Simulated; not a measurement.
Computed results, one entry a study.

A ladder of settings on Ta(100)/ZrC(100) interface (56 atoms). The cell holds 56 atoms: 24 Ta, 16 Zr and 16 C. Its edges and angles: a = 13.619 Å, b = 6.606 Å, c = 11.983 Å, α = 90.0°, β = 90.0°, γ = 104.0°. It derives from Ta and ZrC. bcc Ta(100), 3 repeat layers, 8 surface cells, strained -0.00 and +0.00 %; rock-salt ZrC(100), 2 layers, 8 cells, -0.57 and -0.57 %; outer planes 3.13 A apart and 3.19 A at the second interface of the periodic stack; not relaxed, displaced by a Gaussian of 0.02 A. Regions: Ta, 24 atoms (24 Ta); ZrC, 32 atoms (16 Zr and 16 C). The structure's axis is c. The calculation used Kohn-Sham DFT, PBE, PAW (set soft_2), plane waves (and 1 further level or step), with cutoff 420 eV, 2×3×2 k-mesh, Methfessel-Paxton occupations, smearing width 0.15 eV, threads 4, repeats 1×1×1, PAW set soft 2 in one of its runs. The free energy per atom is -5523.5721 eV/atom. The density is 9.518 g/cm³ and the pressure is -10 GPa. The r.m.s. force component is 0.3098 eV/Å and the wall time of the 5 DFT runs is 15 min. It took 5 runs, 15 min in all on 4 threads of Arm Neoverse V1, shared host (the runs of this entry). Tightening the reference moves its forces by 0.0042 % with the preset high at the same cutoff, within the tolerance. No finished run tests a higher cutoff or a denser k-mesh on its own, so convergence there is open, and in a cell without a clear gap sampling can be the largest error. Of the other numerical variants, cutoff 250 eV (18 %) and Γ point alone (96 %) lie over 1 %. The change to rPW86 exchange with PBE correlation+rVV10 moves the forces by 116 meV/Å r.m.s. (37 %). 40 levels are partly filled, by over 2 % (on the run's k-points): no clear gap opens at this level. Levels of broken or missing bonds inside a gap of the host would look the same. The geometry was built by rule, was displaced at random and isn't relaxed at this level: its force components are 0.31 eV/Å r.m.s. The host structure and its lattice constant were typed by rule, without a check against the phase diagram. The levels lack spin–orbit coupling, which is large for the heavy elements here.

[Hosts, paths, dates, database ids (printed as entryN), source tags and the programs' standing remarks are cut or masked in the printed files.]
